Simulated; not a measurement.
Records of electronic-structure calculations.

```cif
data_infe7
_symmetry_space_group_name_H-M 'P 1'
_symmetry_Int_Tables_number 1
_cell_length_a 4.9710
_cell_length_b 2.4855
_cell_length_c 23.5482
_cell_angle_alpha 90.000
_cell_angle_beta 90.000
_cell_angle_gamma 70.529
_cell_volume 274.31
loop_
_atom_site_label
_atom_site_type_symbol
_atom_site_fract_x
_atom_site_fract_y
_atom_site_fract_z
_atom_site_occupancy
Fe1 Fe 0.00000 0.00000 0.36096 1
Fe2 Fe 0.50000 0.00000 0.36096 1
Fe3 Fe 0.25000 0.50000 0.44714 1
Fe4 Fe 0.75000 0.50000 0.44714 1
Fe5 Fe 0.99614 0.01843 0.53278 1
Fe6 Fe 0.50386 0.98157 0.53278 1
Fe7 Fe 0.25000 0.50000 0.61201 1
In8 In 0.75000 0.50000 0.64464 1
_calc_subject 'Simulated STM of Fe(110)-(2x1)-In surface alloy'
_calc_method 'plane-wave DFT, PBE, built-in PAW; Tersoff-Hamann images (and 1 further level or step)'
_calc_program 'unnamed code'
_calc_settings_of_one_run 'cutoff 420 eV, 14×26×1 k-mesh, Fermi-Dirac occupations, smearing width 0.05 eV, collinear spin, surface Fe(110)-(2x1)-In surface alloy, biases (-0.05, -0.4, -1.2, 0.05, 0.4, 1.2) V, heights (2.5, 4) Å, starting moments 2.5 2.5 2.5 2.5 2.5 2.5 2.5 0 μB'
_calc_cost '3 runs, 21 min in all on 4 threads of Arm Neoverse V1, shared host (the runs of this entry)'
_calc_notes 'The run is spin-polarised, with a total moment of 17.15 μB a cell (absolute 18.12). The program’s warnings: moment headroom below auto and xc potential rough in thin density. Windows of 0.1 eV or less hold few states of the mesh, so their images are sensitive to sampling. The in-plane cell was held at the value typed in, not relaxed. Spin-orbit coupling is left out, which matters for the bands of elements this heavy.'
_calc_work_function '4.08 eV'
_calc_filled_states_sample_bias_minus_0p05_v_setpoint_the_mean_density_at_2p5_a 'corrugation 0.31 Å, highest over In'
_calc_filled_states_sample_bias_minus_0p05_v_setpoint_the_mean_density_at_4_a 'corrugation 0.15 Å, highest over In'
_calc_filled_states_sample_bias_minus_0p4_v_setpoint_the_mean_density_at_2p5_a 'corrugation 0.49 Å, highest over In'
_calc_filled_states_sample_bias_minus_0p4_v_setpoint_the_mean_density_at_4_a 'corrugation 0.25 Å, highest over In'
_calc_filled_states_sample_bias_minus_1p2_v_setpoint_the_mean_density_at_2p5_a 'corrugation 0.54 Å, highest over In'
_calc_filled_states_sample_bias_minus_1p2_v_setpoint_the_mean_density_at_4_a 'corrugation 0.29 Å, highest over In'
_calc_empty_states_sample_bias_plus_0p05_v_setpoint_the_mean_density_at_2p5_a 'corrugation 0.35 Å, highest over In'
_calc_empty_states_sample_bias_plus_0p05_v_setpoint_the_mean_density_at_4_a 'corrugation 0.14 Å, highest over In'
_calc_empty_states_sample_bias_plus_0p4_v_setpoint_the_mean_density_at_2p5_a 'corrugation 0.32 Å, highest over In'
_calc_empty_states_sample_bias_plus_0p4_v_setpoint_the_mean_density_at_4_a 'corrugation 0.13 Å, highest over In'
_calc_empty_states_sample_bias_plus_1p2_v_setpoint_the_mean_density_at_2p5_a 'corrugation 0.60 Å, highest over In'
_calc_empty_states_sample_bias_plus_1p2_v_setpoint_the_mean_density_at_4_a 'corrugation 0.36 Å, highest over In'
```

[Logs are printed without paths, hosts, clocks, repeated set-up lines and the standing remarks that a program may print on its own settings, such as how far it seeks lower states.]

[Hosts, paths, dates, database ids (printed as entryN), source tags and the programs' standing remarks are cut or masked in the printed files.]
